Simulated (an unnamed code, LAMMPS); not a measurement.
# 69In2O3-31Ga2O3 (mol %) with crystalline order left by the classical run (80 atoms): a short ab initio trajectory, part 2 of 2

Wanted: a short trajectory of 69In2O3-31Ga2O3 (mol %) with crystalline order left by the classical run (80 atoms) with its pair distributions.

unnamed code; Kohn-Sham DFT, r2SCAN, PAW (set soft_2), plane waves.

The cell: 22 In, 10 Ga and 48 O. The quench rate of 20 K/ps far exceeds what a furnace or splat quench reaches. The network of bonds at the start is that of the classical potential that made the cell. Only the Γ point is sampled, in a cell whose shortest periodic width is 10 Å.

So far. Step 4 (Dynamics started at 300 K): Over the second half of 84 fs the temperature averages 346 K with swings of 11 K r.m.s. The conserved energy stays within 0.019 meV/atom, peak to peak. From first frame to last O has the largest mean square displacement, 0.073 Å² at the end; the farthest move is 0.58 Å. The mean temperature of 346 K lies well off the 300 K of the input, so the thermostat hasn't yet brought the run to equilibrium.

### Step 6. Single point at the last frame

The last frame is solved once more, with the analyses that the dynamics left out.

File input.yaml:

```yaml
crystal:
  lattice:
    - [10.11761, 0.0, 0.0]
    - [0.0, 10.11761, 0.0]
    - [0.0, 0.0, 10.11761]
  atoms:
    - { symbol: In, position: [0.76674, 0.66647, 0.02898] }
    - { symbol: In, position: [0.4953, 0.94553, 0.71076] }
    - { symbol: In, position: [0.78506, 0.46385, 0.26253] }
    - { symbol: In, position: [0.12591, 0.6244, 0.16209] }
    - { symbol: In, position: [0.77753, 0.13467, 0.22263] }
    - { symbol: In, position: [0.29601, 0.12936, 0.94151] }
    - { symbol: In, position: [0.77351, 0.45516, 0.75809] }
    - { symbol: In, position: [0.78309, 0.11755, 0.77278] }
[... 68 atom lines left out ...]
    - { symbol: O, position: [0.17612, 0.62727, 0.8894] }
    - { symbol: O, position: [0.96294, 0.45034, 0.86512] }
    - { symbol: O, position: [0.90313, 0.62021, 0.68211] }
    - { symbol: O, position: [0.863, 0.30674, 0.16005] }
kpoints:
  mp_grid: { grid: [1, 1, 1] }
hamiltonian:
  xc: r2scan
scf:
  occupations: { method: fermi_dirac, width: 0.025 }
output:
  forces: true
  stress: true
  populations: true
  dos:
    method: { smearing: { sigma: 0.15 } }
    de: 0.1
    projected: { site_lists: { Ga: [Ga], In: [In], O: [O] } }
  eigenvalues: true
  write_density: true
  write_potential: true
  volumetric_format: npy
  elf: true
```

Run with:

```sh
$ dft run input.yaml --threads 4 --pin off --max-ram 8192MiB --backend cpu --events-out ev --progress --plain --runs-dir out
```

Wall time 42 s (4 threads of Arm Neoverse V2, shared host); peak memory 3 GiB.

Read from the output:

| Quantity | Value |
| --- | --- |
| free energy | -188669.6696 eV |
| free energy per atom | -2358.3709 eV/atom |
| SCF cycles | 10 |
| pressure | -3.276 GPa |
| r.m.s. force component | 0.6211 eV/Å |
| longest force | 3.041 eV/Å |
| Fermi energy | 8.198 eV |
| gap (highest filled to lowest empty level) | 1.381 eV |
| spilling of the projection | 0.003433 |

Neighbours are counted within 2.77 Å (O-In), 2.48 Å (O-Ga), the cutoffs taken from the dynamics.

Length of the force by element and coordination:

| element | coordination | atoms | mean length of the force (eV/Å) | spread | least | most |
| --- | --- | --- | --- | --- | --- | --- |
| Ga | all | 10 | 1.13 | 0.698 | 0.218 | 2.86 |
| Ga | 4 | 4 | 1.07 | 0.497 | 0.218 | 1.44 |
| Ga | 5 | 4 | 1.43 | 0.858 | 0.733 | 2.86 |
| Ga | 6 | 2 | 0.650 | 0.214 | 0.437 | 0.864 |
| In | all | 22 | 0.767 | 0.329 | 0.253 | 1.35 |
| In | 4 | 1 | 1.28 | 0 | 1.28 | 1.28 |
| In | 5 | 4 | 0.870 | 0.370 | 0.394 | 1.35 |
| In | 6 | 17 | 0.713 | 0.295 | 0.253 | 1.32 |
| O | all | 48 | 0.987 | 0.517 | 0.248 | 3.04 |
| O | 3 | 19 | 1.23 | 0.650 | 0.248 | 3.04 |
| O | 4 | 28 | 0.824 | 0.319 | 0.359 | 1.70 |
| O | 5 | 1 | 0.860 | 0 | 0.860 | 0.860 |

Löwdin charges by element and coordination (they lack the spilled electrons, 0.030 e an atom on average):

| element | coordination | atoms | mean charge (e) | spread | least | most |
| --- | --- | --- | --- | --- | --- | --- |
| Ga | all | 10 | 1.08 | 0.0168 | 1.05 | 1.10 |
| Ga | 4 | 4 | 1.08 | 0.0186 | 1.05 | 1.10 |
| Ga | 5 | 4 | 1.07 | 0.0165 | 1.05 | 1.09 |
| Ga | 6 | 2 | 1.08 | 0.0071 | 1.07 | 1.09 |
| In | all | 22 | 1.27 | 0.014 | 1.24 | 1.31 |
| In | 4 | 1 | 1.31 | 0 | 1.31 | 1.31 |
| In | 5 | 4 | 1.28 | 0.0141 | 1.27 | 1.31 |
| In | 6 | 17 | 1.27 | 0.0106 | 1.24 | 1.28 |
| O | all | 48 | -0.758 | 0.0292 | -0.811 | -0.692 |
| O | 3 | 19 | -0.767 | 0.0325 | -0.811 | -0.692 |
| O | 4 | 28 | -0.751 | 0.0249 | -0.797 | -0.701 |
| O | 5 | 1 | -0.783 | 0 | -0.783 | -0.783 |

States in the cell by windows of 1 eV, zero at the Fermi level; the larger projections on atomic orbitals stand beside the total:

| from (eV) | to (eV) | total | O p | In d | Ga d |
| --- | --- | --- | --- | --- | --- |
| -18 | -17 | 4.9 | 0.0 | 0.3 | 0.1 |
| -17 | -15 | 0.0 | 0.0 | 0.0 | 0.0 |
| -15 | -14 | 44.3 | 1.1 | 17.9 | 25.1 |
| -14 | -13 | 238.8 | 3.7 | 164.7 | 66.3 |
| -13 | -12 | 36.8 | 0.5 | 27.8 | 4.4 |
| -12 | -11 | 0.1 | 0.0 | 0.1 | 0.0 |
| -11 | -8 | 0.0 | 0.0 | 0.0 | 0.0 |
| -8 | -7 | 2.3 | 1.4 | 0.0 | 0.0 |
| -7 | -6 | 19.7 | 12.3 | 0.3 | 0.1 |
| -6 | -5 | 28.3 | 18.5 | 0.4 | 0.2 |
| -5 | -4 | 39.8 | 28.7 | 0.5 | 0.2 |
| -4 | -3 | 46.4 | 37.0 | 0.6 | 0.3 |
| -3 | -2 | 56.4 | 49.3 | 0.7 | 0.3 |
| -2 | -1 | 81.0 | 76.1 | 1.2 | 0.4 |
| -1 | 0 | 14.2 | 13.5 | 0.2 | 0.0 |
| 0 | 1 | 2.0 | 0.1 | 0.0 | 0.0 |
| 1 | 3 | 0.0 | 0.0 | 0.0 | 0.0 |
| 3 | 4 | 10.8 | 3.1 | 0.0 | 0.0 |
| 4 | 5 | 18.2 | 4.8 | 0.0 | 0.0 |

Between -21 and -18 eV lie 91 more states.

The levels nearest the highest filled one (over half full), pooled over k-points and spins:

| level less the highest filled one (eV) | occupation |
| --- | --- |
| -0.246 | 2 |
| -0.207 | 2 |
| -0.174 | 2 |
| -0.138 | 2 |
| -0.109 | 2 |
| 0 | 2 |
| 1.38 | 0 |
| 3.93 | 0 |
| 4.01 | 0 |
| 4.13 | 0 |
| 4.29 | 0 |
| 4.47 | 0 |

Valence density in the ac plane at fractional y = 0.294, with atoms of In and Ga and O within 0.2 Å of it. It is the smooth field of the valence electrons, not physical close to the nuclei.

Values in e/Å³, 13 rows by 16 columns, each cell a mean:
```
 1  1  1  2  1  0  0  0  0  1  1  1  0  0  0  0
 0  0  2  5  1  0  0  0  0  1  5  3  0  0  0  0
 3  4  1  1  0  0  0  1  1  1  2  1  0  0  0  0
 5  7  1  0  0  0  1  7  7  1  0  0  0  1  1  1
 1  1  0  0  0  0  1  2  2  0  0  0  0  3  5  1
 0  0  0  0  0  2  5  1  0  0  0  0  0  1  1  1
 1  2  3  1  0  1  3  1  0  0  0  0  0  0  4 19
 1  2  4  1  0  0  0  0  0  1  3  1  0  0  1  7
 0  0  0  0  0  0  0  0  0  1  4  2  0  0  0  0
 0  0  0  0  1  3  0  0  0  0  0  0  0  0  0  0
 0  0  0  0  3 18  1  0  0  0  0  0  0  4  3  0
 4  2  0  0  0  1  1  1  0  1  1  0  0  2  2  1
 8  4  0  0  0  1  3  2  1 15  5  0  0  0  0  1
```
Columns run along a (10.1 Å), rows up along c (10.1 Å). Atoms in or near the plane, at fractional coordinates: In at (0.04, 0.05), In at (0.49, 0.72), In at (0.06, 0.74), Ga at (0.95, 0.47), Ga at (0.60, 0.03), Ga at (0.33, 0.20), O at (0.39, 0.54), O at (0.13, 0.44), O at (0.20, 0.89), O at (0.66, 0.87), O at (0.88, 0.64), O at (0.86, 0.16).

ELF in the ac plane at fractional y = 0.294, with atoms of In and Ga and O within 0.2 Å of it. It is the smooth field of the valence electrons, not physical close to the nuclei.

Ten even steps from '_' (0.00) to '@' (0.83), each cell a mean:
```
::::::::++%%%%++..::##@@%%**::....::--==--..________....
......++@@@@@@@@==__..----::__..==##@@@@%%++..__________
____::**@@**##@@**..__________--##@@**##@@##::__________
......--##@@@@@@++..______....::##@@**##@@##::__________
::......::**##**::____..::::::::--%%@@@@##==..________..
..____..::..::..____..::::____....::====::..__..::::..::
..____..::..________..::..____..::..________--**%%##==::
::::::::..________....::..____::::________::##@@@@@@%%--
........________::++**==::::::::..________--%%@@####@@**
..____________..++%%@@@@%%==..____________::##@@@@@@%%==
....--++++--....**@@##**@@##--______________--++**++--::
..--##@@@@%%--..++@@%%##@@##--______....______......____
..==@@####@@++..::**%%@@%%++....::==****==..____....____
..++@@##**@@**..__..----::..__::++%%@@@@%%==____....____
..==@@@@@@@@++..____________..--%%%%##@@@@**____......::
..::**####++..________________==%%@@%%@@@@++________....
____......______......________::##@@@@@@**::____..______
______________............______--++**==..__::==**++--..
____________....______::..__________..____::**@@@@@@%%==
....________....______::....____________..==%%%%**@@@@==
::::::..____........::==++--..........__..++@@@@##%%##::
..__..::________..--##@@%%##--..........__::%%@@@@%%--..
______::..______..**@@@@@@%%==..____....____--++++--....
____..::......__..++@@@@@@%%--..____......______......::
```
Columns run along a (10.1 Å), rows up along c (10.1 Å). Atoms in or near the plane, at fractional coordinates: In at (0.04, 0.05), In at (0.49, 0.72), In at (0.06, 0.74), Ga at (0.95, 0.47), Ga at (0.60, 0.03), Ga at (0.33, 0.20), O at (0.39, 0.54), O at (0.13, 0.44), O at (0.20, 0.89), O at (0.66, 0.87), O at (0.88, 0.64), O at (0.86, 0.16).

Mean Löwdin charges: Ga +1.08, In +1.27, O -0.76 e (they miss 0.34 % of the electrons, so they add up to more than the cell's charge).

The surroundings of O35, which has 5 bonded neighbours where the commonest count for O is 4, nearest first, numbered as they follow in the input and with coordinates relative to it.

| atom | x | y | z | distance (Å) | bonds | Löwdin charge (e) | Fx | Fy | Fz (eV/Å) |
| --- | --- | --- | --- | --- | --- | --- | --- | --- | --- |
| O35 | 0.00 | 0.00 | 0.00 | 0.00 | 5 | -0.78 | 0.68 | -0.47 | -0.24 |
| In15 | 1.02 | -0.09 | 1.82 | 2.09 | 6 | 1.28 | 0.53 | 0.11 | 0.15 |
| In18 | -1.39 | 1.62 | -0.55 | 2.21 | 6 | 1.28 | 1.24 | -0.10 | -0.45 |
| In17 | -1.47 | -1.78 | -0.58 | 2.38 | 6 | 1.28 | 0.98 | -0.12 | 0.17 |
| Ga28 | 1.61 | 1.45 | -1.00 | 2.39 | 5 | 1.05 | -0.57 | 0.03 | 0.46 |
| In20 | 1.64 | -1.66 | -1.05 | 2.56 | 6 | 1.25 | -0.24 | -0.02 | 0.08 |
| O63 | 0.11 | 1.43 | -2.34 | 2.75 | 4 | -0.72 | -0.10 | 0.54 | 0.46 |
| O42 | -2.57 | -0.09 | -0.97 | 2.75 | 3 | -0.77 | -0.74 | 0.06 | -0.34 |
| O56 | -0.18 | -1.52 | -2.36 | 2.82 | 4 | -0.73 | 0.55 | -0.42 | 0.17 |
| O38 | 2.24 | 1.67 | 0.78 | 2.90 | 4 | -0.72 | -0.16 | -0.37 | 0.80 |

The column of bonds counts only the pairs O-In within 2.77 Å, O-Ga within 2.48 Å; other neighbours, such as metal atoms beside each other in a compound, aren't counted, and periodic images can show an atom twice.

### Step 7. What came out

```json
{
 "mean temperature, second half": "345.6 K",
 "temperature swing, second half": "10.75 K",
 "slope of the conserved energy against time, by least squares": "-0.0472 meV/atom/ps",
 "free energy per atom": "-2358.3709 eV/atom",
 "pressure": "-3.276 GPa",
 "r.m.s. force component": "0.6211 eV/Å",
 "gap (highest filled to lowest empty level)": "1.381 eV",
 "wall time of the 3 DFT runs": "23 min"
}
```

In words: Over the second half of 84 fs the temperature averages 346 K with swings of 11 K r.m.s. The conserved energy stays within 0.019 meV/atom, peak to peak. The mean temperature of 346 K lies well off the 300 K of the input, so the thermostat hasn't yet brought the run to equilibrium. The count of bonds goes from 177 in the first frame to 174 in the last, by one set of cutoffs: 4 pairs passed out of them and 1 came within. The run spans 0.08 ps, too short for its means to be equilibrium values. By these cutoffs 40 % of Ga atoms have 4 and as many 5, 77 % of In atoms have 6 and 58 % of O atoms have 4 bonded neighbours. Counting bonds to Ga alone, not to In, 21 % of the oxygens join two of these atoms and 46 % one; 4 % join three; 29 % join none.

The highest filled and lowest empty levels differ by 1.38 eV (at Γ alone); a semilocal functional tends to put such gaps too low. In a disordered cell it changes from sample to sample, and tail or defect levels can set it.

Caveats: The network of bonds at the start is that of the classical potential that made the cell; in DFT 4 of its 177 bonded pairs passed out of the cutoffs and 1 came within them. The stress is far from hydrostatic: its diagonal is -3.2, -7.0, 0.4 GPa, compression counted positive. The pressure of -3.3 GPa is that of one thermal frame at a volume set beforehand, without the kinetic term.

[Logs are printed without paths, hosts, clocks, repeated set-up lines and the standing remarks that a program may print on its own settings, such as how far it seeks lower states.]

[Hosts, paths, dates, database ids (printed as entryN), source tags and the programs' standing remarks are cut or masked in the printed files.]
